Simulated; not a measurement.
**Stack of 1T-VSSe under Ta2CS2 MXene, shifted by two thirds of the diagonal in a perpendicular field**

Wanted: the out-of-plane response of the stack of 1T-VSSe under Ta2CS2 MXene, shifted by two thirds of the diagonal. A positive field points along +c.

Method: plane-wave DFT, PBEsol-D3(BJ), built-in PAW, in the first sound run; inputs show where later runs differ.

Most raw output is cut from this account.

### 1. The starting structure

The cell holds 8 atoms: 1 Se, 1 V, 3 S, 2 Ta and 1 C. Its edges and angles: a = 3.238 Å, b = 3.238 Å, c = 55.982 Å, α = 90.0°, β = 90.0°, γ = 120.0°. Regions: layer 1: 1T-VSSe, 3 atoms (1 Se, 1 V and 1 S); layer 2: Ta2CS2 MXene, 5 atoms (2 S, 2 Ta and 1 C). Vacuum lies along c.

### 2. Relaxing the slab

The starting cell is a guess, so the in-plane lattice and the atoms are relaxed first, with the slab cut off from its images along the normal.

Contents of input.yaml:

```yaml
crystal:
  lattice:
    - [3.23804, 0.0, 0.0]
    - [-1.61902, 2.8042248985, 0.0]
    - [0.0, 0.0, 55.9824908665]
  atoms:
    - { symbol: Se, position: [0.6666666667, 0.3333333333, 0.3885143312] }
    - { symbol: V, position: [0.0, 0.0, 0.4205856425], spin: 1.0 }
    - { symbol: S, position: [0.3333333333, 0.6666666667, 0.4486419307] }
    - { symbol: S, position: [0.0, 0.0, 0.5022301144] }
    - { symbol: Ta, position: [0.3333333333, 0.6666666667, 0.5341199748] }
    - { symbol: C, position: [0.6666666667, 0.3333333333, 0.5568578916] }
    - { symbol: Ta, position: [0.0, 0.0, 0.5795958084] }
    - { symbol: S, position: [0.3333333333, 0.6666666667, 0.6114856688] }
  periodic: [true, true, false]
magnetization:
  spin_polarized: true
kpoints:
  mp_grid: { grid: [12, 12, 1] }
hamiltonian:
  xc: pbesol
  dispersion: d3bj
scf:
  occupations: { method: fermi_dirac, width: 0.05 }
  convergence: { dr2_threshold: 1.0e-09 }
relax:
  f_tol: 0.004
  max_steps: 90
  cell: {}
output:
  write_potential: true
  write_density: true
  volumetric_format: npy
```

On the command line:

```
$ dft run input.yaml --threads 4 --pin off --max-ram 12288MiB --backend cpu --events-out ev --progress --plain --runs-dir out
```

Wall time 4.3 min (4 threads of Intel Xeon Platinum 8375C at 2.90GHz (Ice Lake), shared host); peak memory 1.5 GiB; 17 min of CPU time.

Step by step:

```csv
step,energy less that of the first step (eV),largest force component (eV/Å),volume (Å³)
1,0.0000,2.2614,508.33
2,-0.9836,0.7052,498.30
3,-1.0943,0.2634,495.60
4,-1.1543,0.0705,494.88
5,-1.1579,0.1505,496.14
6,-1.1667,0.0365,496.71
7,-1.1669,0.1210,496.54
8,-1.1674,0.0010,496.38
9*,-1.1662,0.0010,496.38
```

Relaxation steps marked * repeat the geometry before them on a plane-wave basis chosen anew for their cell, so energy and pressure can jump there.

Forces are held to the 6 operations that the run works with; a distortion that breaks them can't arise in this run.

```csv
cell as run,before,after,change
a (Å),3.238,3.200,-1.2 %
b (Å),3.238,3.200,-1.2 %
```

The atoms that moved most (Å, along periodic axes as changes of fractional coordinates times the final cell, across vacuum about the mean position):

```csv
atom,dx,dy,dz,length
Se1,0.000,0.000,0.626,0.626
S8,0.000,0.000,-0.510,0.510
V2,0.000,0.000,0.456,0.456
Ta7,0.000,0.000,-0.359,0.359
S3,0.000,0.000,0.278,0.278
C6,0.000,0.000,-0.271,0.271
Ta5,0.000,0.000,-0.188,0.188
S4,0.000,0.000,-0.033,0.033
```

The relaxed structure:

```cif
data_structure
_symmetry_space_group_name_H-M 'P 1'
_symmetry_Int_Tables_number 1
_cell_length_a 3.1997
_cell_length_b 3.1997
_cell_length_c 55.9825
_cell_angle_alpha 90.000
_cell_angle_beta 90.000
_cell_angle_gamma 120.000
_cell_volume 496.38
loop_
_atom_site_label
_atom_site_type_symbol
_atom_site_fract_x
_atom_site_fract_y
_atom_site_fract_z
_atom_site_occupancy
Se1 Se 0.66667 0.33333 0.39969 1
V2 V 0.00000 0.00000 0.42873 1
S3 S 0.33333 0.66667 0.45360 1
S4 S 0.00000 0.00000 0.50165 1
Ta5 Ta 0.33333 0.66667 0.53077 1
C6 C 0.66667 0.33333 0.55202 1
Ta7 Ta 0.00000 0.00000 0.57319 1
S8 S 0.33333 0.66667 0.60238 1
```

This step gave:

| Quantity | Value |
| --- | --- |
| energy at zero smearing | -30834.1050 eV |

The lattice constant a goes from 3.238 to 3.200 Å.

### 3. Atoms held, field 0, start network

A sawtooth potential applies the field, turning back in the middle of the vacuum. With the dipole correction the typed value is the field outside the slab. The induced dipole is small, so the SCF threshold is tight.

The cell differs from the one that the last finished run ended in (c 55.982 → 29.347 Å).

Contents of input.yaml:

```yaml
crystal:
  lattice:
    - [3.1997339982, 0.0, 0.0]
    - [-1.5998669991, 2.7710509278, 0.0]
    - [0.0, 0.0, 29.3473115761]
  atoms:
    - { symbol: Se, position: [0.6666666667, 0.3333333333, 0.3066720431] }
    - { symbol: V, position: [0.0, 0.0, 0.3620771976] }
    - { symbol: S, position: [0.3333333333, 0.6666666667, 0.4095187107] }
    - { symbol: S, position: [0.0, 0.0, 0.5011688896] }
    - { symbol: Ta, position: [0.3333333333, 0.6666666667, 0.5567212372] }
    - { symbol: C, position: [0.6666666667, 0.3333333333, 0.5972590895] }
    - { symbol: Ta, position: [0.0, 0.0, 0.6376361481] }
    - { symbol: S, position: [0.3333333333, 0.6666666667, 0.6933279569] }
kpoints:
  mp_grid: { grid: [18, 18, 1] }
  band_path:
    path: [[0, 0, 0], [0.5, 0, 0], [0.33333333, 0.33333333, 0], [0, 0, 0]]
    npoints: 16
hamiltonian:
  xc: pbesol
  dispersion: d3bj
scf:
  occupations: { method: fermi_dirac, width: 0.05 }
  convergence: { dr2_threshold: 1.0e-10 }
efield:
  axis: 3
  dipole_correction: true
  ramp_position: 0.97
  ramp_width: 0.06
  amplitude: 0
output:
  dos: { projected: true, e_range: [-6, 5] }
  bader: true
  write_potential: true
  write_density: true
  volumetric_format: npy
  elf: true
```

The job ended after 40 s (4 threads; peak memory 1 GiB; 2.6 min of CPU time).

Numbers from this step:

```yaml
energy_at_zero_smearing: -30834.1181 eV
work_function_upper_face: 5.374 eV
work_function_lower_face: 4.975 eV
dipole_along_the_normal: -0.01959 e·Å
step_between_the_vacuum_levels: 0.3998 eV
```

Running mean over a fixed 2.8 Å (it still follows the layers) of the planar mean; the ramp of the sawtooth is left out. The electron's electrostatic potential energy less the Fermi level by z:

```csv
z (Å),electron's electrostatic potential energy less the Fermi level (eV)
4,4.97
5,4.97
6,4.92
7,3.85
8,0.242
9,-3.81
10,-7.08
11,-7.86
12,-4.88
13,-1.75
14,-1.96
15,-7.32
16,-11.2
17,-12.6
18,-12.7
19,-11.2
20,-7.67
21,-1.28
22,3.29
23,5.27
24,5.37
25,5.37
26,5.37
```

The density of states has structure finer than the step of the table below, so its rows give means over 0.2 eV, whole bins alone (the curve runs from -6 to 1.99 eV). Peaks (eV: height): -5.23: 12.3, -4.81: 13.7, -4.70: 11.7, -4.04: 11.9, -2.66: 16.1, -2.47: 11.3, 1.39: 11.7.

Table of density of states by energy, zero at the Fermi level; means over each step:

```csv
energy (eV),density of states (states/eV a cell)
-5.8,5.39
-5.6,3.60
-5.4,3.54
-5.2,7.32
-5.0,6.62
-4.8,9.55
-4.6,7.41
-4.4,3.87
-4.2,6.25
-4.0,5.10
-3.8,3.76
-3.6,5.58
-3.4,6.28
-3.2,5.40
-3.0,6.69
-2.8,7.47
-2.6,8.75
-2.4,8.09
-2.2,6.40
-2.0,3.94
-1.8,3.02
-1.6,3.93
-1.4,3.61
-1.2,3.29
-1.0,2.62
-0.8,2.15
-0.6,2.97
-0.4,2.35
-0.2,2.79
0.0,3.55
0.2,3.34
0.4,2.57
0.6,2.03
0.8,3.53
1.0,7.44
1.2,5.11
1.4,7.59
1.6,2.54
1.8,2.62
```

Projected DOS per atom over height of the atomic layer and energy from the Fermi level. Layers: Se V S S Ta C Ta S from below.

Ten even steps from '_' (0.04 states/eV) to '@' (3.74 states/eV), each cell a mean:
```
________::__::__
..%%____..__..__
::@@..__..__..__
__--____________
__::____..__..__
__==____________
__::____________
__..____..__..__
....____________
::......______..
::__..__________
::..::::..__..::
::::----..__..==
::------..__..::
::::::::..__..::
::........__..::
......::........
................
::..::..--**==::
--..--::..::::::
..__::..________
____..::..::....
```
Columns: height of the atomic layer (Å) from 9 to 20.3 (not evenly spaced); rows upwards: energy from the Fermi level (eV) from -5.96 to 1.96.

The electronic bands at the labelled points (eV, zero at the Fermi level):

```csv
point,band 36,band 37,band 38,band 39,band 40,band 41,band 42,band 43
Γ,-0.30,-0.11,-0.11,-0.06,-0.06,0.57,0.91,0.91
halfway,-1.60,-1.59,-1.00,-0.34,1.03,1.06,1.29,1.37
M,-2.32,-1.48,-0.99,-0.79,1.01,1.49,1.53,2.82
halfway,-2.67,-2.39,-0.79,0.18,1.09,1.32,2.01,2.34
K,-2.90,-2.75,0.78,0.91,0.92,1.03,1.05,1.06
halfway,-2.15,-1.52,-0.47,-0.14,0.09,0.82,1.41,2.07
Γ,-0.30,-0.11,-0.11,-0.06,-0.06,0.57,0.91,0.91
```

Valence density in the ca plane at fractional y = 0.000, with atoms of V and S and Ta within 0.2 Å of it. It is the smooth field of the valence electrons, not physical close to the nuclei.

Values in units of 1e0 e/Å³, 5 rows by 16 columns, each cell a mean:
```
0.0 0.0 0.0 0.0 0.0 0.1 0.5 6.2 0.8 0.1 0.3 0.9 0.7 0.2 0.5 3.5
0.0 0.0 0.0 0.0 0.0 0.3 0.4 0.4 0.4 0.2 0.1 0.4 0.4 0.4 0.4 0.6
0.0 0.0 0.0 0.0 0.1 0.4 0.4 0.2 0.5 0.3 0.1 0.2 0.3 0.7 0.5 0.3
0.0 0.0 0.0 0.0 0.0 0.2 0.4 1.0 0.4 0.2 0.2 0.7 0.5 0.3 0.4 1.3
0.0 0.0 0.0 0.0 0.0 0.1 0.7 9.4 1.0 0.1 0.4 0.8 0.7 0.2 0.6 3.9
```
Columns run along c (16.0 Å, from fractional 0.11 to 0.66 of the cell), rows up along a (3.2 Å). Atoms in or near the plane, at fractional coordinates: V at (0.36, 0.00), S at (0.50, 0.00), Ta at (0.64, 0.00).

ELF in the ca plane at fractional y = 0.000, with atoms of V and S and Ta within 0.2 Å of it. It is the smooth field of the valence electrons, not physical close to the nuclei.

Values, 5 rows by 16 columns, each cell a mean:
```
0.07 0.26 0.32 0.63 0.23 0.11 0.73 0.57 0.56 0.25 0.35 0.59 0.31 0.19 0.03 0.00
0.39 0.64 0.44 0.22 0.63 0.41 0.33 0.66 0.29 0.25 0.44 0.27 0.52 0.65 0.25 0.02
0.57 0.72 0.57 0.34 0.75 0.57 0.09 0.28 0.20 0.28 0.61 0.29 0.66 0.77 0.41 0.03
0.27 0.55 0.37 0.28 0.50 0.30 0.49 0.77 0.39 0.24 0.36 0.41 0.43 0.51 0.16 0.01
0.04 0.18 0.33 0.70 0.18 0.08 0.78 0.37 0.59 0.25 0.38 0.46 0.31 0.12 0.01 0.00
```
Columns run along c (16.0 Å, from fractional 0.26 to 0.80 of the cell), rows up along a (3.2 Å). Atoms in or near the plane, at fractional coordinates: V at (0.36, 0.00), S at (0.50, 0.00), Ta at (0.64, 0.00).

Electrostatic potential energy in the ca plane at fractional y = 0.000, with atoms of V and S and Ta within 0.2 Å of it. With pseudopotentials it is smooth inside the atoms' cores, unlike the true potential.

Ten even steps from '0' (-37 eV) to '9' (9 eV), each cell a mean:
```
98732214899998501037888872000168999999999999
88863247899999842478878875212578999999999999
77887788888999988887667887766788889999999999
56788888778999999986446788888887789999999999
66888888778999999886556788878887789999999999
88875568889999876777777887534688899999999999
98741125899999620158888874000368999999999999
98622323899998402027888862000158999999999999
```
Columns run along c (16.0 Å, from fractional 0.30 to 0.85 of the cell; values clipped at the 3rd and 97th percentile), rows up along a (3.2 Å). Atoms in or near the plane, at fractional coordinates: V at (0.36, 0.00), S at (0.50, 0.00), Ta at (0.64, 0.00).

The work function of the upper face is 5.37 eV.

### 4. Atoms held, field 0.05 V/Å

Changes to input.yaml since step 3:

```diff
@@ -30,6 +30,4 @@
   ramp_width: 0.06
-  amplitude: 0
+  amplitude: 0.05
 output:
-  dos: { projected: true, e_range: [-6, 5] }
-  bader: true
   write_potential: true
@@ -37,2 +35 @@
   volumetric_format: npy
-  elf: true
```

Wall time 22 s (4 threads); peak memory 0.94 GiB; 84 s of CPU time.

The dipole is 0.0133 e·Å, 0.0329 e·Å from its value without field.

### 5. Single point, field -0.05 V/Å

Changes to input.yaml since step 4:

```diff
@@ -30,3 +30,3 @@
   ramp_width: 0.06
-  amplitude: 0.05
+  amplitude: -0.05
 output:
```

Wall time 19 s (4 threads); peak memory 0.98 GiB.

The dipole is -0.0525 e·Å, -0.0329 e·Å from its value without field.

### 6. Single point, field 0.1 V/Å

Changes to input.yaml since step 5:

```diff
@@ -28,5 +28,5 @@
   dipole_correction: true
-  ramp_position: 0.97
-  ramp_width: 0.06
-  amplitude: -0.05
+  ramp_position: 0.9574
+  ramp_width: 0.0801
+  amplitude: 0.1
 output:
```

Wall time 19 s (4 threads); peak memory 0.98 GiB; 73 s of CPU time.

The dipole is 0.0462 e·Å, 0.0658 e·Å from its value without field.

### 7. Single point, field 0.2 V/Å

Changes to input.yaml since step 6:

```diff
@@ -30,3 +30,3 @@
   ramp_width: 0.0801
-  amplitude: 0.1
+  amplitude: 0.2
 output:
```

Wall time 20 s (4 threads); peak memory 0.98 GiB.

The dipole is 0.112 e·Å, 0.132 e·Å from its value without field.

### 8. Atoms held, field 0.3 V/Å

Changes to input.yaml since step 7:

```diff
@@ -28,6 +28,8 @@
   dipole_correction: true
-  ramp_position: 0.9574
-  ramp_width: 0.0801
-  amplitude: 0.2
+  ramp_position: 0.955
+  ramp_width: 0.085
+  amplitude: 0.3
 output:
+  dos: { projected: true, e_range: [-6, 5] }
+  bader: true
   write_potential: true
@@ -35 +37,2 @@
   volumetric_format: npy
+  elf: true
```

The job ended after 38 s (4 threads; peak memory 1 GiB).

The dipole is 0.178 e·Å, 0.197 e·Å from its value without field.

### 9. Response, atoms held

This step: plane-wave DFT, PBEsol-D3(BJ), built-in PAW; response to a field along the normal, atoms held.

The dipoles give the slope, and the difference of two potentials shows where the field is screened.

Numbers from this step:

* equivalent conductor thickness p/(ε₀AE): 13.42 Å
* distance between the outer atoms: 11.35 Å

Table of dipole of the cell by applied field:

```csv
applied field (V/Å),dipole of the cell (e·Å)
-0.050,-0.0525
0.000,-0.0196
0.050,0.0133
0.100,0.0462
0.200,0.112
0.300,0.178
```

Local field over the applied field, running mean. From the potentials at -0.05 and 0.05 V/Å; running mean over 2.5 Å. Table of local field over applied field by z:

```csv
z (Å),local field over applied field
4.5,0.998
5.0,0.995
5.5,0.986
6.0,0.961
6.5,0.899
7.0,0.780
7.5,0.617
8.0,0.440
8.5,0.265
9.0,0.128
9.5,0.0559
10.0,0.0260
10.5,0.0146
11.0,0.0147
11.5,0.0151
12.0,0.00896
12.5,0.00728
13.0,0.00603
13.5,0.00624
14.0,0.00671
14.5,0.00642
15.0,0.00520
15.5,0.00563
16.0,0.00654
16.5,0.00743
17.0,0.00999
17.5,0.0163
18.0,0.0258
18.5,0.0262
19.0,0.0289
19.5,0.0473
20.0,0.0981
20.5,0.205
21.0,0.369
21.5,0.552
22.0,0.725
22.5,0.866
23.0,0.948
23.5,0.982
24.0,0.994
24.5,0.998
25.0,0.999
```

Electrons, planar mean, per unit field. The induced electron density by z:

z (Å), induced electron density (e/Å³ per V/Å) and a bar from the least value:
```
      4.5    0.00001 ###############
      5.0    0.00002 ###############
      5.5    0.00006 ###############
      6.0    0.00018 ################
      6.5    0.00051 #################
      7.0    0.00131 ####################
      7.5    0.00276 ###########################
      8.0    0.00352 ##############################
      8.5    0.00149 #####################
      9.0    0.00081 ##################
      9.5    0.00066 ##################
     10.0   -0.00068 ############
     10.5    0.00030 ################
     11.0   -0.00020 ##############
     11.5    0.00019 ################
     12.0    0.00003 ###############
     12.5   -0.00007 ##############
     13.0   -0.00005 ###############
     13.5    0.00005 ###############
     14.0    0.00007 ###############
     14.5   -0.00003 ###############
     15.0   -0.00005 ###############
     15.5    0.00002 ###############
     16.0    0.00005 ###############
     16.5   -0.00008 ##############
     17.0    0.00006 ###############
     17.5   -0.00018 ##############
     18.0   -0.00005 ###############
     18.5   -0.00040 #############
     19.0    0.00026 ################
     19.5    0.00054 #################
     20.0   -0.00088 ###########
     20.5   -0.00101 ##########
     21.0   -0.00302 ##
     21.5   -0.00342 
     22.0   -0.00181 #######
     22.5   -0.00069 ############
     23.0   -0.00024 ##############
     23.5   -0.00008 ##############
     24.0   -0.00002 ###############
     24.5   -0.00001 ###############
     25.0    0.00000 ###############
```

By hand: between -0.05 and 0.05 V/Å the dipole changes by 0.06577 e·Å, a slope of 0.6577 e·Å²/V. A perfect conductor of thickness t has p = ε₀AEt, so t = 180.95 × 0.6577 / 8.867 = 13.42 Å (e/ε₀ = 180.95 V·Å, A in Å²).

The induced dipole is that of a conductor 13.42 Å thick.

### 10. Relaxing in the field, field 0.1 V/Å

This step: plane-wave DFT, PBEsol-D3(BJ), built-in PAW.

Now the atoms may follow the field. A weak field makes forces of meV/Å to tens of meV/Å, so the force tolerance is set well below the usual one.

input.yaml, the sections that differ from step 8:

```yaml
kpoints:
  mp_grid: { grid: [12, 12, 1] }
efield:
  axis: 3
  dipole_correction: true
  ramp_position: 0.9574
  ramp_width: 0.0801
  amplitude: 0.1
relax:
  f_tol: 0.001
  max_steps: 60
output:
  write_potential: true
  write_density: true
  volumetric_format: npy
# crystal, hamiltonian, scf: as in step 8
```

Run time: 20 s. Hardware: 4 threads; peak memory 0.8 GiB; 73 s of CPU time.

No atom moved by 0.005 Å in the relaxation.

Numbers from this step:

| Item | Value |
| --- | --- |
| energy at zero smearing | -30834.1094 eV |
| dipole along the normal | 0.04769 e·Å |

The relaxation took 4 steps and lowered the energy by 4.2e-6 eV; the largest force on the free atoms ends at 3.0e-4 eV/Å.

The dipole is 0.0477 e·Å, 0.0673 e·Å from its value without field.

### 11. Relaxing in the field, field -0.1 V/Å

The opposite sign, again from the field-free geometry; the difference of the two cancels what relaxes without a field.

Changes to input.yaml since step 10:

```diff
@@ -27,3 +27,3 @@
   ramp_width: 0.0801
-  amplitude: 0.1
+  amplitude: -0.1
 relax:
```

Elapsed: 17 s, on 4 threads; peak memory 0.79 GiB; 65 s of CPU time.

No atom moved by 0.005 Å in the relaxation.

This step gave:

```
energy at zero smearing : -30834.1131 eV
dipole along the normal : -0.08424 e·Å
```

The relaxation took 3 steps and lowered the energy by 4.1e-6 eV; the largest force on the free atoms ends at 7.3e-4 eV/Å.

The dipole is -0.0842 e·Å, -0.0647 e·Å from its value without field.

(Continued in part 2 of 2.)

[Logs are printed without paths, hosts, clocks, repeated set-up lines and the standing remarks that a program may print on its own settings, such as how far it seeks lower states.]

[Hosts, paths, dates, database ids (printed as entryN), source tags and the programs' standing remarks are cut or masked in the printed files.]

[Maps of the electrostatic potential energy from the program leave out the sawtooth potential of an applied field or a dipole correction, so their vacuum need not be flat; planar profiles and work functions include it.]

[The density of states shown here was stored with 400 of the rows of the run's finer table, so its peaks can read low, often by over a quarter, or be missed, and its means over a window can be off by a tenth or more.]
